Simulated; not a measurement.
# Electron scattering at the Σ11 (113) boundary in fcc Ni

How much does the Σ11 (113) boundary in fcc Ni reflect electrons?

Calculated with an electronic-structure code; plane-wave DFT, LDA, PAW files, collinear spin; relaxation of a bicrystal slab with its lowest layers held; PAW set soft_1, in the first sound run; inputs show where later runs differ.

Report form: the programs' logs are mostly left out.

## Step 1: Starting point

The cell holds 18 atoms: 18 Ni. Cell: a = 2.492 Å, b = 4.316 Å, c = 29.113 Å, α = 90.0°, β = 90.0°, γ = 73.2°. It derives from Ni. built on the (1 1 3) plane; 1 overlapping atoms removed and the grains opened by 0.05 Å. Vacuum lies along c.

## Step 2: Relaxing the bicrystal

The boundary is built by mirroring the lower grain in the boundary plane and removing any atoms that overlap. A thin bicrystal slab is relaxed first, with the lowest layers held and the upper grain free to shift and open.

The input, input.yaml:

```yaml
crystal:
  lattice:
    - [2.4918442969, 0.0, 0.0]
    - [1.2459221485, 4.1322562844, 0.0]
    - [0.0, 0.0, 29.1129416311]
  atoms:
    - { symbol: Ni, position: [0.9090909092, 0.1818181818, 0.1717449258], spin: 1.0 }
    - { symbol: Ni, position: [0.6363636364, 0.7272727273, 0.2082416149], spin: 1.0 }
    - { symbol: Ni, position: [0.3636363637, 0.2727272727, 0.2447383039], spin: 1.0 }
    - { symbol: Ni, position: [0.0909090909, 0.8181818182, 0.281234993], spin: 1.0 }
    - { symbol: Ni, position: [0.8181818182, 0.3636363636, 0.317731682], spin: 1.0 }
    - { symbol: Ni, position: [0.5454545455, 0.9090909091, 0.3542283711], spin: 1.0 }
    - { symbol: Ni, position: [0.2727272727, 0.4545454545, 0.3907250601], spin: 1.0 }
    - { symbol: Ni, position: [0.0, 0.0, 0.4272217492], spin: 1.0 }
    - { symbol: Ni, position: [0.2727272727, 0.4545454545, 0.4654358875], spin: 1.0 }
    - { symbol: Ni, position: [0.5454545455, 0.9090909091, 0.5019325766], spin: 1.0 }
    - { symbol: Ni, position: [0.8181818182, 0.3636363636, 0.5384292656], spin: 1.0 }
    - { symbol: Ni, position: [0.0909090909, 0.8181818182, 0.5749259547], spin: 1.0 }
    - { symbol: Ni, position: [0.3636363637, 0.2727272727, 0.6114226438], spin: 1.0 }
    - { symbol: Ni, position: [0.6363636364, 0.7272727273, 0.6479193328], spin: 1.0 }
    - { symbol: Ni, position: [0.9090909092, 0.1818181818, 0.6844160219], spin: 1.0 }
    - { symbol: Ni, position: [0.1818181819, 0.6363636364, 0.7209127109], spin: 1.0 }
    - { symbol: Ni, position: [0.4545454546, 0.0909090909, 0.7574094], spin: 1.0 }
    - { symbol: Ni, position: [0.7272727274, 0.5454545455, 0.7939060891], spin: 1.0 }
magnetization:
  spin_polarized: true
kpoints:
  mp_grid: { grid: [10, 10, 1] }
hamiltonian:
  xc: lda
  pseudopotentials: { kind: paw, paw: { folder: soft_1 }, xc_functional: pbe }
scf:
  occupations: { method: fermi_dirac, width: 0.1 }
relax:
  f_tol: 0.03
  max_steps: 80
  constraints: [{ sites: [0, 1, 2] }]
```

Started as:

```
dft run input.yaml --threads 4 --pin off --max-ram 15360MiB --backend cpu --events-out ev --progress --plain --runs-dir out
```

Wall time 39 min (4 threads of Arm Neoverse V1, shared host); peak memory 3.2 GiB.

Relaxation path:

```csv
step,energy less that of the first step (eV),largest force component (eV/Å)
1,0.0000,1.3954
2,-0.2671,0.9640
3,-0.4468,0.2471
4,-0.5739,0.1649
5,-0.6519,0.0760
6,-0.6839,0.0172
7,-0.6839,0.0173
8,-0.6846,0.0076
```

Forces are held to the 2 operations that the run works with; a distortion that breaks them can't arise in this run.

The atoms that moved most (Å):

```csv
atom,dx,dy,dz,length
Ni18,0.000,-0.216,-0.982,1.005
Ni16,0.000,-0.088,-0.747,0.752
Ni17,0.000,-0.185,-0.706,0.730
Ni15,0.000,-0.084,-0.617,0.623
Ni14,0.000,-0.041,-0.609,0.610
Ni13,0.000,-0.019,-0.503,0.503
Ni12,0.000,0.022,-0.487,0.488
Ni10,0.000,0.092,-0.381,0.392
```

Numbers from this step:

```yaml
free_energy: -103916.7486 eV
energy_at_zero_smearing: -103916.2411 eV
fermi_energy: 9.700 eV
magnetization: 11.09 μB
absolute_magnetization: 12.14 μB
```

The largest force component on a free atom ends at 0.0076 eV/Å, under the tolerance of 0.03, after 8 steps.

## Step 3: Transmission across the boundary

Bulk layers of each grain are laid under and over the relaxed boundary, and a lead is named in the middle of each, away from the free faces. The mesh across the current, 26×26, is finer than the density's, because channels open and close sharply across the zone. Energies from -0.27 to 0.27 eV in steps of 0.036 eV cover the slope of the Fermi function at 300 K, so the program can form a conductance.

This step: plane-wave DFT, LDA, PAW files, collinear spin; ballistic transport by layer matching (Landauer), zero bias; boundary relaxed in a short slab, bulk layers laid on; PAW set soft_1.

System of this step: Σ11 (113) boundary in fcc Ni. The cell holds 40 atoms: 40 Ni. Its edges and angles: a = 2.492 Å, b = 4.316 Å, c = 48.986 Å, α = 90.0°, β = 90.0°, γ = 73.2°. It derives from Ni. Regions: lower grain, 16 atoms (16 Ni); boundary, 11 atoms (11 Ni); upper grain, 13 atoms (13 Ni). Vacuum lies along c.

The input, input.yaml:

```yaml
crystal:
  lattice:
    - [2.4918442969, 0.0, 0.0]
    - [1.2459221485, 4.1322562844, 0.0]
    - [0.0, 0.0, 48.9855056372]
  atoms:
    - { symbol: Ni, position: [5.7272727274, -11.4545454545, 0.0816568074], spin: 1.0 }
    - { symbol: Ni, position: [5.4545454547, -10.9090909091, 0.1033474272], spin: 1.0 }
    - { symbol: Ni, position: [5.181818182, -10.3636363636, 0.125038047], spin: 1.0 }
    - { symbol: Ni, position: [4.9090909092, -9.8181818182, 0.1467286668], spin: 1.0 }
    - { symbol: Ni, position: [4.6363636365, -9.2727272727, 0.1684192866], spin: 1.0 }
    - { symbol: Ni, position: [4.3636363638, -8.7272727273, 0.1901099064], spin: 1.0 }
    - { symbol: Ni, position: [4.090909091, -8.1818181818, 0.2118005262], spin: 1.0 }
    - { symbol: Ni, position: [3.8181818183, -7.6363636364, 0.233491146], spin: 1.0 }
[... 28 atom lines left out ...]
    - { symbol: Ni, position: [4.093254184, -8.1865083677, 0.8532713332], spin: 1.0 }
    - { symbol: Ni, position: [4.3659814567, -8.7319629132, 0.874961953], spin: 1.0 }
    - { symbol: Ni, position: [4.6387087294, -9.2774174586, 0.8966525728], spin: 1.0 }
    - { symbol: Ni, position: [4.9114360022, -9.8228720041, 0.9183431926], spin: 1.0 }
magnetization:
  spin_polarized: true
kpoints:
  mp_grid: { grid: [11, 11, 1] }
hamiltonian:
  xc: lda
  pseudopotentials: { kind: paw, paw: { folder: soft_1 }, xc_functional: pbe }
scf:
  occupations: { method: fermi_dirac, width: 0.1 }
output:
  transmission:
    leads: [[9, 10], [32, 33]]
    kmesh: [26, 26]
    e_range: [-0.27, 0.27]
    de: 0.036
  write_potential: true
  write_density: true
  volumetric_format: npy
  elf: true
```

Wall time 81 min (4 threads); peak memory 9.8 GiB.

Numbers from this step:

```
free energy                                                                : -230930.3231 eV
energy at zero smearing                                                    : -230929.1719 eV
Fermi energy                                                               : 14.41 eV
magnetization                                                              : 24.10 μB
absolute magnetization                                                     : 26.59 μB
cell area                                                                  : 10.30 Å²
step of the lead's potential                                               : 6.1 meV
ballistic conductance of the lead                                          : 1.89e15 S/m²
estimated errors of the lead's conductance                                 : 0, 1.2, 0.8 % (band edges, k-mesh, distance from neutral)
lead conductance per cell                                                  : 2.511 G₀
step of the upper lead's potential                                         : 8.3 meV
ballistic conductance of the upper lead                                    : 1.89e15 S/m²
conductance of the junction                                                : 1.39e15 S/m²
junction conductance per cell                                              : 1.845 G₀
estimated errors of the junction's conductance                             : 0, 3.2, 1.2, 7.3, 0.5 % (energy step, band edges, k-mesh, leads' steps, distance from neutral)
area resistance that the stack adds (contact term taken off, spin by spin) : 0.1082 fΩ m²
```

Per spin. Transmission, zone mean against energy, zero at the Fermi level:

```csv
energy (eV),T up,T down
-0.270,1.07,1.90
-0.234,1.09,1.99
-0.198,1.13,2.05
-0.162,1.15,2.11
-0.126,1.15,2.21
-0.090,1.16,2.28
-0.054,1.18,2.37
-0.018,1.19,2.49
0.018,1.21,2.58
0.054,1.21,2.56
0.090,1.22,2.40
0.126,1.23,2.18
0.162,1.26,1.94
0.198,1.28,1.65
0.234,1.29,1.52
0.270,1.31,1.49
```

Per spin. Open channels, zone mean against energy, zero at the Fermi level:

```csv
energy (eV),lead up,upper lead up,lead down,upper lead down
-0.270,1.16,1.16,3.17,3.18
-0.234,1.20,1.19,3.24,3.25
-0.198,1.22,1.22,3.28,3.28
-0.162,1.24,1.24,3.35,3.35
-0.126,1.24,1.24,3.38,3.38
-0.090,1.25,1.25,3.42,3.43
-0.054,1.26,1.26,3.56,3.56
-0.018,1.28,1.28,3.69,3.69
0.018,1.30,1.30,3.81,3.81
0.054,1.32,1.32,3.88,3.88
0.090,1.30,1.30,3.83,3.83
0.126,1.32,1.32,3.64,3.63
0.162,1.34,1.34,3.24,3.23
0.198,1.36,1.36,2.67,2.66
0.234,1.36,1.36,2.27,2.27
0.270,1.38,1.38,2.03,2.03
```

Transmission over k1 and k2. At -0.0180 eV from the Fermi level (the log's summary may quote the solved energy on the other side of it), spin up.

Values, 12 rows by 16 columns, each cell a mean:
```
0.05 0.16 1.30 1.94 1.96 1.92 1.88 1.86 1.80 1.93 1.92 1.74 1.11 0.98 0.95 0.58
0.00 0.29 1.92 1.94 1.95 1.93 1.92 1.94 1.95 1.93 1.82 1.01 0.96 0.98 0.94 0.39
0.00 0.30 1.93 1.97 1.96 1.94 1.92 1.94 1.96 1.83 1.07 0.95 0.97 0.98 0.97 0.36
0.00 0.18 1.20 1.21 1.20 1.37 1.68 1.95 1.97 1.56 0.94 0.95 0.97 0.98 0.98 0.38
0.00 0.36 0.98 0.97 0.96 0.94 1.06 1.77 1.93 1.16 0.94 0.96 0.97 0.98 0.96 0.41
0.26 0.75 0.98 0.97 0.96 0.95 0.94 1.23 1.59 0.97 0.94 0.95 0.97 0.98 0.94 0.57
0.19 0.73 0.98 0.98 0.96 0.95 0.95 1.24 1.92 1.20 0.94 0.95 0.96 0.98 0.94 0.40
0.00 0.73 0.98 0.98 0.97 0.95 0.97 1.61 1.97 1.77 1.07 0.96 0.97 0.98 0.76 0.00
0.00 0.76 0.98 0.98 0.96 0.94 1.15 1.93 1.97 1.94 1.91 1.67 1.67 1.68 1.24 0.00
0.00 0.69 0.98 0.97 0.96 1.07 1.67 1.95 1.95 1.93 1.92 1.94 1.96 1.94 1.49 0.00
0.12 0.72 0.98 0.97 0.99 1.60 1.92 1.94 1.94 1.92 1.90 1.94 1.96 1.96 1.24 0.00
0.27 0.77 0.98 1.12 1.75 1.93 1.92 1.87 1.31 1.86 1.90 1.94 1.94 1.32 0.87 0.25
```
Columns: k1 (b1) from -0.5 to 0.462; rows upwards: k2 (b2) from -0.5 to 0.462.

Open channels over k1 and k2. At -0.0180 eV from the Fermi level (the log's summary may quote the solved energy on the other side of it), spin up.

Values, 12 rows by 16 columns, each cell a mean:
```
0.28 0.17 1.33 1.96 2.00 2.00 2.00 2.00 2.00 2.00 2.00 1.79 1.14 1.00 1.00 1.00
0.00 0.31 2.00 2.00 2.00 2.00 2.00 2.00 2.00 2.00 1.92 1.07 1.00 1.00 1.00 0.62
0.00 0.31 2.00 2.00 2.00 2.00 2.00 2.00 2.00 1.89 1.14 1.00 1.00 1.00 1.16 0.65
0.00 0.19 1.23 1.23 1.23 1.44 1.76 2.00 2.00 1.66 1.00 1.00 1.00 1.00 1.23 0.77
0.00 0.39 1.00 1.00 1.00 1.00 1.14 1.85 2.00 1.23 1.00 1.00 1.00 1.00 1.04 0.68
0.92 0.98 1.00 1.00 1.00 1.00 1.00 1.33 1.64 1.02 1.00 1.00 1.00 1.00 1.00 1.00
0.64 0.98 1.00 1.00 1.00 1.00 1.00 1.33 2.00 1.28 1.00 1.00 1.00 1.00 0.98 0.64
0.00 1.15 1.00 1.00 1.00 1.00 1.04 1.67 2.00 1.87 1.15 1.01 1.00 1.00 0.77 0.00
0.00 1.38 1.00 1.00 1.00 1.00 1.23 2.00 2.00 2.00 2.00 1.72 1.69 1.69 1.30 0.00
0.00 0.91 1.00 1.00 1.00 1.14 1.75 2.00 2.00 2.00 2.00 2.00 2.00 2.00 1.54 0.00
0.33 0.96 1.00 1.00 1.03 1.67 2.00 2.00 2.00 2.00 2.00 2.00 2.00 2.00 1.30 0.00
0.95 1.00 1.00 1.14 1.79 2.00 2.00 2.00 1.72 2.00 2.00 2.00 1.96 1.33 0.89 0.46
```
Columns: k1 (b1) from -0.5 to 0.462; rows upwards: k2 (b2) from -0.5 to 0.462.

Transmission over k1 and k2. At -0.0180 eV from the Fermi level (the log's summary may quote the solved energy on the other side of it), spin down.

Ten even steps from '_' (0.37) to '@' (4.39):
```
**++**####**********++**@@@@@@%%++********==**##==++
++++**##++**********++**@@@@@@%%++********++++==--==
====**%%++##++******++%%@@@@@@%%==******==++****::::
..::==**####++******++%%@@@@%%++********++++**--::..
....--######********++%%%%####********==++++++......
____--**++**********==++####==##****++======----::..
__..==%%++**************==######****--====..::--....
..::**####************####++==----==........::--....
..==**##**==**********##========--::::::::::::--::..
==++**##**++==********--========--::::::::..::--....
++++**##++++++==++**--====------::--::::....--..::::
****====**++++==--==--==--++++++::::::..====++--::==
**++--****++====..::----++++++----::..====++****--++
**==::--++====..::::::++++++--==--==--==++++**====**
++::::..--....::::--::------====--**++==++++++##**++
==....--::..::::::::--========--********==++**##**++
....::--::::::::::::--========##**********==**##**==
......--::........==----==++####************####**::
__....--::..====--****######==**************++%%==..
__..::----======++****##==####++==**********++**--__
........++++++==********####%%%%++********######--..
....::--**++++********++%%@@@@%%++******++####**==::
==::::****++==******==%%@@@@@@%%++******++##++%%**==
++==--==++++********++%%@@@@@@**++**********++##**++
**++==##**==********++%%@@@@@@**++**********####**++
******##************++**@@@@@@**++************##****
```
Columns: k1 (b1) from -0.5 to 0.462; rows upwards: k2 (b2) from -0.5 to 0.462.

Open channels over k1 and k2. At -0.0180 eV from the Fermi level (the log's summary may quote the solved energy on the other side of it), spin down.

Ten even steps from '0' (1.00) to '9' (7.00):
```
55686555555688865555536855
55685555555688865555535555
55695655555688663555335633
13586655555666655555335331
11366655555665555553335111
13385555553555355553333310
11595555555535555533313300
13686555555553333511113300
15686355555533333311113311
55686335555333333111113311
55685333553333333111113133
55555333353335553111335335
55565333133355533313335655
55335331113555333533335555
53313111113333333553335865
51133111113333335555336865
11133111133333355555536865
10033111153333555555556863
10033133355555355555555951
10133333555535553555555833
11115333555555665555566631
11335335555566665555566853
53365335553668865555565965
55555355555688865555555865
55586355555688865555556865
55686555555688865555556865
```
Columns: k1 (b1) from -0.5 to 0.462; rows upwards: k2 (b2) from -0.5 to 0.462.

Slowest decay crystal 1 over k1 and k2. At -0.0180 eV from the Fermi level (the log's summary may quote the solved energy on the other side of it), spin up.

Ten even steps from '0' (0.000) to '9' (0.272):
```
02300000000000000000000000
36500000000000000000000000
57500000000000000000000000
77500000000000000000000001
98500000000000000000000004
99500000000000000000000006
98500000000000000000000007
97500000000000000000000006
77500000000000000000000004
56300000000000000000000001
32000000000000000000000000
00000000000000000000000000
00000000000000000000000000
00000000000000000000000000
30000000000000000000000002
51000000000000000000000036
74000000000000000000000057
96000000000000000000000057
97000000000000000000000058
96000000000000000000000059
94000000000000000000000058
71000000000000000000000057
50000000000000000000000057
30000000000000000000000056
00000000000000000000000032
00000000000000000000000000
```
Columns: k1 (b1) from -0.5 to 0.462; rows upwards: k2 (b2) from -0.5 to 0.462.

[end of part 1 of 2]

[Logs are printed without paths, hosts, clocks, repeated set-up lines and the standing remarks that a program may print on its own settings, such as how far it seeks lower states.]

[Hosts, paths, dates, database ids (printed as entryN), source tags and the programs' standing remarks are cut or masked in the printed files.]
